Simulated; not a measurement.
# Dielectric response of LiF (110) films, part 2 of 3

Wanted: ε of rocksalt LiF (110) by finite fields on slabs, and the band edges against the vacuum where run.

Plane-wave DFT, PBEsol, built-in PAW (the session's first sound run).

So far, gap on the k-mesh (eV): step 2 (relaxation, 10 atoms, units 5) 6.19; step 10 (relaxing the film, 12 atoms, units 6) 6.27; step 11 (the relaxed film, single point, 12 atoms, units 6) 6.27; step 12 (atoms held, 12 atoms, units 6, field 0.05 V/Å) 6.04; step 13 (single point, 12 atoms, units 6, field -0.05 V/Å) 6.04.

## 15. Relaxing the film, 16 atoms, units 8

This step: plane-wave DFT, PBEsol, built-in PAW.

System of this step: LiF (110), 8 units. The cell holds 16 atoms: 8 Li and 8 F. Cell: a = 2.850 Å, b = 4.030 Å, c = 27.974 Å, α = 90.0°, β = 90.0°, γ = 90.0°. It derives from LiF (rocksalt LiF). Vacuum lies along c.

The input, input.yaml:

```yaml
crystal:
  lattice:
    - [2.84964033, 0.0, 0.0]
    - [0.0, 4.03, 0.0]
    - [0.0, 0.0, 27.9737411486]
  atoms:
    - { symbol: Li, position: [0.5, 0.5, 0.3217302953] }
    - { symbol: F, position: [0.5, 0.0, 0.3217302953] }
    - { symbol: Li, position: [0.0, 0.0, 0.3726644966] }
    - { symbol: F, position: [0.0, 0.5, 0.3726644966] }
    - { symbol: Li, position: [0.5, 0.5, 0.423598698] }
    - { symbol: F, position: [0.5, 0.0, 0.423598698] }
    - { symbol: Li, position: [0.0, 0.0, 0.4745328993] }
    - { symbol: F, position: [0.0, 0.5, 0.4745328993] }
    - { symbol: Li, position: [0.5, 0.5, 0.5254671007] }
    - { symbol: F, position: [0.5, 0.0, 0.5254671007] }
    - { symbol: Li, position: [0.0, 0.0, 0.576401302] }
    - { symbol: F, position: [0.0, 0.5, 0.576401302] }
    - { symbol: Li, position: [0.5, 0.5, 0.6273355034] }
    - { symbol: F, position: [0.5, 0.0, 0.6273355034] }
    - { symbol: Li, position: [0.0, 0.0, 0.6782697047] }
    - { symbol: F, position: [0.0, 0.5, 0.6782697047] }
kpoints:
  mp_grid: { grid: [10, 6, 1] }
hamiltonian:
  xc: pbesol
scf:
  occupations: { method: fixed }
  convergence: { dr2_threshold: 1.0e-09 }
efield:
  axis: 3
  dipole_correction: true
  ramp_position: 0.97
  ramp_width: 0.06
relax:
  f_tol: 0.003
  max_steps: 100
output:
  write_potential: true
  write_density: true
  volumetric_format: npy
```

On the command line:

```
> dft run input.yaml --threads 4 --pin off --max-ram 16384MiB --backend cpu --events-out ev --progress --plain --runs-dir out
```

The job ended after 51 s (4 threads of Arm Neoverse V1, shared host; peak memory 0.84 GiB; 3.3 min of CPU time).

The steps of the relaxation:

| step | energy less that of the first step (eV) | largest force component (eV/Å) |
| --- | --- | --- |
| 1 | 0.0000 | 0.7071 |
| 2 | -0.0876 | 0.3723 |
| 3 | -0.1723 | 0.1140 |
| 4 | -0.1812 | 0.0438 |
| 5 | -0.1824 | 0.0119 |
| 6 | -0.1824 | 0.0006 |

The run keeps the 4 symmetry operations that it works with, so distortions that break them were not tested.

The atoms that moved most (Å):

| atom | dx | dy | dz | length |
| --- | --- | --- | --- | --- |
| Li15 | 0.000 | 0.000 | -0.209 | 0.209 |
| Li1 | 0.000 | 0.000 | 0.209 | 0.209 |
| F2 | 0.000 | 0.000 | 0.080 | 0.080 |
| F16 | 0.000 | 0.000 | -0.080 | 0.080 |
| Li13 | 0.000 | 0.000 | 0.071 | 0.071 |
| Li3 | 0.000 | 0.000 | -0.071 | 0.071 |
| Li5 | 0.000 | 0.000 | 0.057 | 0.057 |
| Li11 | 0.000 | 0.000 | -0.057 | 0.057 |

The relaxation took 6 steps and lowered the energy by 0.18 eV; the largest force on the free atoms ends at 6.0e-4 eV/Å.

The gap is 6.26 eV, with the valence edge 7.21 eV and the conduction edge 0.94 eV under the upper vacuum level.

## 16. The relaxed film, single point, 16 atoms, units 8

The input, input.yaml:

```yaml
crystal:
  lattice:
    - [2.84964033, 0.0, 0.0]
    - [0.0, 4.03, 0.0]
    - [0.0, 0.0, 27.9737411486]
  atoms:
    - { symbol: Li, position: [0.5, 0.5, 0.3291851647] }
    - { symbol: F, position: [0.5, 0.0, 0.324600244] }
    - { symbol: Li, position: [0.0, 0.0, 0.3701305456] }
    - { symbol: F, position: [0.0, 0.5, 0.3726858116] }
    - { symbol: Li, position: [0.5, 0.5, 0.4256488318] }
    - { symbol: F, position: [0.5, 0.0, 0.4244662461] }
    - { symbol: Li, position: [0.0, 0.0, 0.4738677692] }
    - { symbol: F, position: [0.0, 0.5, 0.4746268844] }
    - { symbol: Li, position: [0.5, 0.5, 0.5261322312] }
    - { symbol: F, position: [0.5, 0.0, 0.5253731152] }
    - { symbol: Li, position: [0.0, 0.0, 0.5743511682] }
    - { symbol: F, position: [0.0, 0.5, 0.5755337538] }
    - { symbol: Li, position: [0.5, 0.5, 0.6298694548] }
    - { symbol: F, position: [0.5, 0.0, 0.6273141883] }
    - { symbol: Li, position: [0.0, 0.0, 0.670814835] }
    - { symbol: F, position: [0.0, 0.5, 0.675399756] }
kpoints:
  mp_grid: { grid: [10, 6, 1] }
hamiltonian:
  xc: pbesol
scf:
  occupations: { method: fixed }
  convergence: { dr2_threshold: 1.0e-09 }
efield:
  axis: 3
  dipole_correction: true
  ramp_position: 0.97
  ramp_width: 0.06
output:
  eigenvalues: true
  write_potential: true
  write_density: true
  volumetric_format: npy
```

Run time: 15 s. Hardware: 4 threads; peak memory 0.92 GiB; 59 s of CPU time.

The gap is 6.26 eV, with the valence edge 7.21 eV and the conduction edge 0.94 eV under the upper vacuum level.

## 17. Atoms held, 16 atoms, units 8, field 0.05 V/Å

input.yaml: that of step 16 with these lines changed.

```diff
@@ -28,3 +28,3 @@
   occupations: { method: fixed }
-  convergence: { dr2_threshold: 1.0e-09 }
+  convergence: { dr2_threshold: 1.0e-10 }
 efield:
@@ -34,4 +34,4 @@
   ramp_width: 0.06
+  amplitude: 0.05
 output:
-  eigenvalues: true
   write_potential: true
```

Wall time 17 s (4 threads); peak memory 0.91 GiB.

The dipole is 0.0199 e·Å, and the gap on the mesh 5.959 eV.

## 18. Atoms held, 16 atoms, units 8, field -0.05 V/Å

input.yaml: that of step 17 with these lines changed.

```diff
@@ -34,3 +34,3 @@
   ramp_width: 0.06
-  amplitude: 0.05
+  amplitude: -0.05
 output:
```

The job ended after 17 s (4 threads; peak memory 0.91 GiB).

The dipole is -0.0199 e·Å, and the gap on the mesh 5.960 eV.

## 19. Response with the atoms held, 16 atoms, units 8

This step: plane-wave DFT, PBEsol, built-in PAW; response to a field along the normal, atoms held.

Local field over the applied field, running mean. From the potentials at -0.05 and 0.05 V/Å; running mean over 1.425 Å, taken twice. Local field over applied field against z:

z (Å), local field over applied field and a bar from the least value:
```
      4.5      1.000 ##############################
      5.0      1.000 ##############################
      5.5      0.999 ##############################
      6.0      0.995 ##############################
      6.5      0.984 #############################
      7.0      0.954 ############################
      7.5      0.884 ########################
      8.0      0.769 #################
      8.5      0.629 ##########
      9.0      0.512 ###
      9.5      0.453 
     10.0      0.450 
     10.5      0.470 #
     11.0      0.485 ##
     11.5      0.486 ##
     12.0      0.480 ##
     12.5      0.476 #
     13.0      0.477 ##
     13.5      0.481 ##
     14.0      0.482 ##
     14.5      0.480 ##
     15.0      0.477 ##
     15.5      0.476 #
     16.0      0.480 ##
     16.5      0.486 ##
     17.0      0.485 ##
     17.5      0.469 #
     18.0      0.449 
     18.5      0.454 
     19.0      0.517 ####
     19.5      0.636 ##########
     20.0      0.776 ##################
     20.5      0.889 ########################
     21.0      0.956 ############################
     21.5      0.985 #############################
     22.0      0.995 ##############################
     22.5      0.999 ##############################
     23.0      1.000 ##############################
     23.5      1.000 ##############################
```

The induced dipole is that of a conductor 6.26 Å thick.

## 20. Field on, atoms free, 16 atoms, units 8, field 0.05 V/Å

This step: plane-wave DFT, PBEsol, built-in PAW.

The same pair of relaxations in the field for this thickness.

input.yaml: that of step 18 with these lines changed.

```diff
@@ -34,3 +34,6 @@
   ramp_width: 0.06
-  amplitude: -0.05
+  amplitude: 0.05
+relax:
+  f_tol: 0.0006
+  max_steps: 70
 output:
```

It took 36 s on 4 threads; peak memory 0.82 GiB; 2.3 min of CPU time.

Hardly anything moved in the relaxation; the energy changed by under 0.2 meV an atom.

The relaxation took 4 steps and lowered the energy by 3.5e-4 eV; the largest force on the free atoms ends at 3.7e-4 eV/Å.

The dipole is 0.0340 e·Å, and the gap on the mesh 6.162 eV.

## 21. Relaxing in the field, 16 atoms, units 8, field -0.05 V/Å

input.yaml: that of step 20 with these lines changed.

```diff
@@ -34,3 +34,3 @@
   ramp_width: 0.06
-  amplitude: 0.05
+  amplitude: -0.05
 relax:
```

It took 36 s on 4 threads; peak memory 0.82 GiB.

Hardly anything moved in the relaxation; the energy changed by under 0.2 meV an atom.

The relaxation took 4 steps and lowered the energy by 3.5e-4 eV; the largest force on the free atoms ends at 3.7e-4 eV/Å.

The dipole is -0.0340 e·Å, and the gap on the mesh 6.162 eV.

## 22. Response with the atoms relaxed, 16 atoms, units 8

This step: plane-wave DFT, PBEsol, built-in PAW; response to a field along the normal, atoms relaxed.

Local field over the applied field, running mean. From the potentials at -0.05 and 0.05 V/Å; running mean over 1.425 Å, taken twice. Table of local field over applied field by z:

| z (Å) | local field over applied field |
| --- | --- |
| 4.5 | 1.000 |
| 5.0 | 1.000 |
| 5.5 | 0.999 |
| 6.0 | 0.995 |
| 6.5 | 0.982 |
| 7.0 | 0.923 |
| 7.5 | 0.749 |
| 8.0 | 0.570 |
| 8.5 | 0.375 |
| 9.0 | 0.219 |
| 9.5 | 0.0552 |
| 10.0 | 0.0265 |
| 10.5 | 0.0918 |
| 11.0 | 0.173 |
| 11.5 | 0.165 |
| 12.0 | 0.107 |
| 12.5 | 0.0619 |
| 13.0 | 0.0774 |
| 13.5 | 0.122 |
| 14.0 | 0.147 |
| 14.5 | 0.120 |
| 15.0 | 0.0754 |
| 15.5 | 0.0632 |
| 16.0 | 0.110 |
| 16.5 | 0.167 |
| 17.0 | 0.171 |
| 17.5 | 0.0866 |
| 18.0 | 0.0252 |
| 18.5 | 0.0607 |
| 19.0 | 0.229 |
| 19.5 | 0.382 |
| 20.0 | 0.580 |
| 20.5 | 0.758 |
| 21.0 | 0.929 |
| 21.5 | 0.983 |
| 22.0 | 0.995 |
| 22.5 | 0.999 |
| 23.0 | 1.000 |
| 23.5 | 1.000 |

The induced dipole is that of a conductor 10.72 Å thick.

## 23. Relaxation, 18 atoms, units 9

This step: plane-wave DFT, PBEsol, built-in PAW.

System of this step: LiF (110), 9 units. The cell holds 18 atoms: 9 Li and 9 F. Cell: a = 2.850 Å, b = 4.030 Å, c = 29.399 Å, α = 90.0°, β = 90.0°, γ = 90.0°. It derives from LiF (rocksalt LiF). Vacuum lies along c.

The input, input.yaml:

```yaml
crystal:
  lattice:
    - [2.84964033, 0.0, 0.0]
    - [0.0, 4.03, 0.0]
    - [0.0, 0.0, 29.3985613127]
  atoms:
    - { symbol: Li, position: [0.5, 0.5, 0.3061374298] }
    - { symbol: F, position: [0.5, 0.0, 0.3061374298] }
    - { symbol: Li, position: [0.0, 0.0, 0.3546030723] }
    - { symbol: F, position: [0.0, 0.5, 0.3546030723] }
    - { symbol: Li, position: [0.5, 0.5, 0.4030687149] }
    - { symbol: F, position: [0.5, 0.0, 0.4030687149] }
    - { symbol: Li, position: [0.0, 0.0, 0.4515343574] }
    - { symbol: F, position: [0.0, 0.5, 0.4515343574] }
    - { symbol: Li, position: [0.5, 0.5, 0.5] }
    - { symbol: F, position: [0.5, 0.0, 0.5] }
    - { symbol: Li, position: [0.0, 0.0, 0.5484656426] }
    - { symbol: F, position: [0.0, 0.5, 0.5484656426] }
    - { symbol: Li, position: [0.5, 0.5, 0.5969312851] }
    - { symbol: F, position: [0.5, 0.0, 0.5969312851] }
    - { symbol: Li, position: [0.0, 0.0, 0.6453969277] }
    - { symbol: F, position: [0.0, 0.5, 0.6453969277] }
    - { symbol: Li, position: [0.5, 0.5, 0.6938625702] }
    - { symbol: F, position: [0.5, 0.0, 0.6938625702] }
kpoints:
  mp_grid: { grid: [10, 6, 1] }
hamiltonian:
  xc: pbesol
scf:
  occupations: { method: fixed }
  convergence: { dr2_threshold: 1.0e-09 }
efield:
  axis: 3
  dipole_correction: true
  ramp_position: 0.97
  ramp_width: 0.06
relax:
  f_tol: 0.003
  max_steps: 100
output:
  write_potential: true
  write_density: true
  volumetric_format: npy
```

The job ended after 65 s (4 threads; peak memory 0.92 GiB).

Step by step:

| step | energy less that of the first step (eV) | largest force component (eV/Å) |
| --- | --- | --- |
| 1 | 0.0000 | 0.7071 |
| 2 | -0.0877 | 0.3737 |
| 3 | -0.1731 | 0.1080 |
| 4 | -0.1806 | 0.0389 |
| 5 | -0.1812 | 0.0149 |
| 6 | -0.1812 | 0.0007 |

The run keeps the 4 symmetry operations that it works with, so distortions that break them were not tested.

The atoms that moved most (Å):

| atom | dx | dy | dz | length |
| --- | --- | --- | --- | --- |
| Li1 | 0.000 | 0.000 | 0.214 | 0.214 |
| Li17 | 0.000 | 0.000 | -0.214 | 0.214 |
| F2 | 0.000 | 0.000 | 0.087 | 0.087 |
| F18 | 0.000 | 0.000 | -0.087 | 0.087 |
| Li15 | 0.000 | 0.000 | 0.063 | 0.063 |
| Li3 | 0.000 | 0.000 | -0.063 | 0.063 |
| Li5 | 0.000 | 0.000 | 0.059 | 0.059 |
| Li13 | 0.000 | 0.000 | -0.059 | 0.059 |

The relaxation took 6 steps and lowered the energy by 0.18 eV; the largest force on the free atoms ends at 6.8e-4 eV/Å.

The gap is 6.26 eV, with the valence edge 7.20 eV and the conduction edge 0.94 eV under the upper vacuum level.

## 24. Single point on the relaxed film, 18 atoms, units 9

The input, input.yaml:

```yaml
crystal:
  lattice:
    - [2.84964033, 0.0, 0.0]
    - [0.0, 4.03, 0.0]
    - [0.0, 0.0, 29.3985613127]
  atoms:
    - { symbol: Li, position: [0.5, 0.5, 0.3134076223] }
    - { symbol: F, position: [0.5, 0.0, 0.309082935] }
    - { symbol: Li, position: [0.0, 0.0, 0.3524664773] }
    - { symbol: F, position: [0.0, 0.5, 0.3548241907] }
    - { symbol: Li, position: [0.5, 0.5, 0.4050598126] }
    - { symbol: F, position: [0.5, 0.0, 0.4040966158] }
    - { symbol: Li, position: [0.0, 0.0, 0.4514576018] }
    - { symbol: F, position: [0.0, 0.5, 0.4518391177] }
    - { symbol: Li, position: [0.5, 0.5, 0.4999999998] }
    - { symbol: F, position: [0.5, 0.0, 0.4999999998] }
    - { symbol: Li, position: [0.0, 0.0, 0.5485423982] }
    - { symbol: F, position: [0.0, 0.5, 0.5481608822] }
    - { symbol: Li, position: [0.5, 0.5, 0.5949401875] }
    - { symbol: F, position: [0.5, 0.0, 0.5959033842] }
    - { symbol: Li, position: [0.0, 0.0, 0.647533523] }
    - { symbol: F, position: [0.0, 0.5, 0.6451758093] }
    - { symbol: Li, position: [0.5, 0.5, 0.6865923777] }
    - { symbol: F, position: [0.5, 0.0, 0.6909170652] }
kpoints:
  mp_grid: { grid: [10, 6, 1] }
hamiltonian:
  xc: pbesol
scf:
  occupations: { method: fixed }
  convergence: { dr2_threshold: 1.0e-09 }
efield:
  axis: 3
  dipole_correction: true
  ramp_position: 0.97
  ramp_width: 0.06
output:
  eigenvalues: true
  write_potential: true
  write_density: true
  volumetric_format: npy
```

Elapsed: 19 s, on 4 threads; peak memory 1 GiB.

The gap is 6.26 eV, with the valence edge 7.20 eV and the conduction edge 0.94 eV under the upper vacuum level.

## 25. Single point, 18 atoms, units 9, field 0.05 V/Å

input.yaml: that of step 24 with these lines changed.

```diff
@@ -30,3 +30,3 @@
   occupations: { method: fixed }
-  convergence: { dr2_threshold: 1.0e-09 }
+  convergence: { dr2_threshold: 1.0e-10 }
 efield:
@@ -36,4 +36,4 @@
   ramp_width: 0.06
+  amplitude: 0.05
 output:
-  eigenvalues: true
   write_potential: true
```

The job ended after 22 s (4 threads; peak memory 1 GiB).

The dipole is 0.0222 e·Å, and the gap on the mesh 5.918 eV.

## 26. Single point, 18 atoms, units 9, field -0.05 V/Å

input.yaml: that of step 25 with these lines changed.

```diff
@@ -36,3 +36,3 @@
   ramp_width: 0.06
-  amplitude: 0.05
+  amplitude: -0.05
 output:
```

Wall time 22 s (4 threads); peak memory 1 GiB; 87 s of CPU time.

The dipole is -0.0222 e·Å, and the gap on the mesh 5.918 eV.

## 27. Response with the atoms held, 18 atoms, units 9

This step: plane-wave DFT, PBEsol, built-in PAW; response to a field along the normal, atoms held.

Local field over the applied field, running mean. From the potentials at -0.05 and 0.05 V/Å; running mean over 1.425 Å, taken twice. The local field over applied field by z:

| z (Å) | local field over applied field |
| --- | --- |
| 4.5 | 1.000 |
| 5.0 | 1.000 |
| 5.5 | 0.999 |
| 6.0 | 0.995 |
| 6.5 | 0.984 |
| 7.0 | 0.954 |
| 7.5 | 0.886 |
| 8.0 | 0.771 |
| 8.5 | 0.630 |
| 9.0 | 0.513 |
| 9.5 | 0.453 |
| 10.0 | 0.450 |
| 10.5 | 0.470 |
| 11.0 | 0.485 |
| 11.5 | 0.486 |
| 12.0 | 0.480 |
| 12.5 | 0.476 |
| 13.0 | 0.477 |
| 13.5 | 0.480 |
| 14.0 | 0.481 |
| 14.5 | 0.481 |
| 15.0 | 0.481 |
| 15.5 | 0.481 |
| 16.0 | 0.479 |
| 16.5 | 0.477 |
| 17.0 | 0.477 |
| 17.5 | 0.481 |
| 18.0 | 0.486 |
| 18.5 | 0.483 |
| 19.0 | 0.465 |
| 19.5 | 0.447 |
| 20.0 | 0.460 |
| 20.5 | 0.533 |
| 21.0 | 0.658 |
| 21.5 | 0.797 |
| 22.0 | 0.903 |
| 22.5 | 0.963 |
| 23.0 | 0.988 |
| 23.5 | 0.996 |
| 24.0 | 0.999 |
| 24.5 | 1.000 |
| 25.0 | 1.000 |

The induced dipole is that of a conductor 7.00 Å thick.

## 28. Relaxation, 24 atoms, units 12

This step: plane-wave DFT, PBEsol, built-in PAW.

System of this step: LiF (110), 12 units. The cell holds 24 atoms: 12 Li and 12 F. Its edges and angles: a = 2.850 Å, b = 4.030 Å, c = 33.673 Å, α = 90.0°, β = 90.0°, γ = 90.0°. It derives from LiF (rocksalt LiF). Vacuum lies along c.

The input, input.yaml:

```yaml
crystal:
  lattice:
    - [2.84964033, 0.0, 0.0]
    - [0.0, 4.03, 0.0]
    - [0.0, 0.0, 33.673021805]
  atoms:
    - { symbol: Li, position: [0.5, 0.5, 0.2672762799] }
    - { symbol: F, position: [0.5, 0.0, 0.2672762799] }
    - { symbol: Li, position: [0.0, 0.0, 0.3095896835] }
    - { symbol: F, position: [0.0, 0.5, 0.3095896835] }
    - { symbol: Li, position: [0.5, 0.5, 0.3519030872] }
    - { symbol: F, position: [0.5, 0.0, 0.3519030872] }
    - { symbol: Li, position: [0.0, 0.0, 0.3942164908] }
    - { symbol: F, position: [0.0, 0.5, 0.3942164908] }
    - { symbol: Li, position: [0.5, 0.5, 0.4365298945] }
    - { symbol: F, position: [0.5, 0.0, 0.4365298945] }
    - { symbol: Li, position: [0.0, 0.0, 0.4788432982] }
    - { symbol: F, position: [0.0, 0.5, 0.4788432982] }
    - { symbol: Li, position: [0.5, 0.5, 0.5211567018] }
    - { symbol: F, position: [0.5, 0.0, 0.5211567018] }
    - { symbol: Li, position: [0.0, 0.0, 0.5634701055] }
    - { symbol: F, position: [0.0, 0.5, 0.5634701055] }
    - { symbol: Li, position: [0.5, 0.5, 0.6057835092] }
    - { symbol: F, position: [0.5, 0.0, 0.6057835092] }
    - { symbol: Li, position: [0.0, 0.0, 0.6480969128] }
    - { symbol: F, position: [0.0, 0.5, 0.6480969128] }
    - { symbol: Li, position: [0.5, 0.5, 0.6904103165] }
    - { symbol: F, position: [0.5, 0.0, 0.6904103165] }
    - { symbol: Li, position: [0.0, 0.0, 0.7327237201] }
    - { symbol: F, position: [0.0, 0.5, 0.7327237201] }
kpoints:
  mp_grid: { grid: [10, 6, 1] }
hamiltonian:
  xc: pbesol
scf:
  occupations: { method: fixed }
  convergence: { dr2_threshold: 1.0e-09 }
efield:
  axis: 3
  dipole_correction: true
  ramp_position: 0.97
  ramp_width: 0.06
relax:
  f_tol: 0.003
  max_steps: 100
output:
  write_potential: true
  write_density: true
  volumetric_format: npy
```

Wall time 1.9 min (4 threads); peak memory 1.2 GiB; 7.4 min of CPU time.

The relaxation took 6 steps and lowered the energy by 0.18 eV; the largest force on the free atoms ends at 3.8e-4 eV/Å.

The gap is 6.26 eV, with the valence edge 7.20 eV and the conduction edge 0.94 eV under the upper vacuum level.

(Part 2 of 3 ends here.)

[Logs are printed without paths, hosts, clocks, repeated set-up lines and the standing remarks that a program may print on its own settings, such as how far it seeks lower states.]

[Hosts, paths, dates, database ids (printed as entryN), source tags and the programs' standing remarks are cut or masked in the printed files.]

[Maps of the electrostatic potential energy from the program leave out the sawtooth potential of an applied field or a dipole correction, so their vacuum need not be flat; planar profiles and work functions include it.]
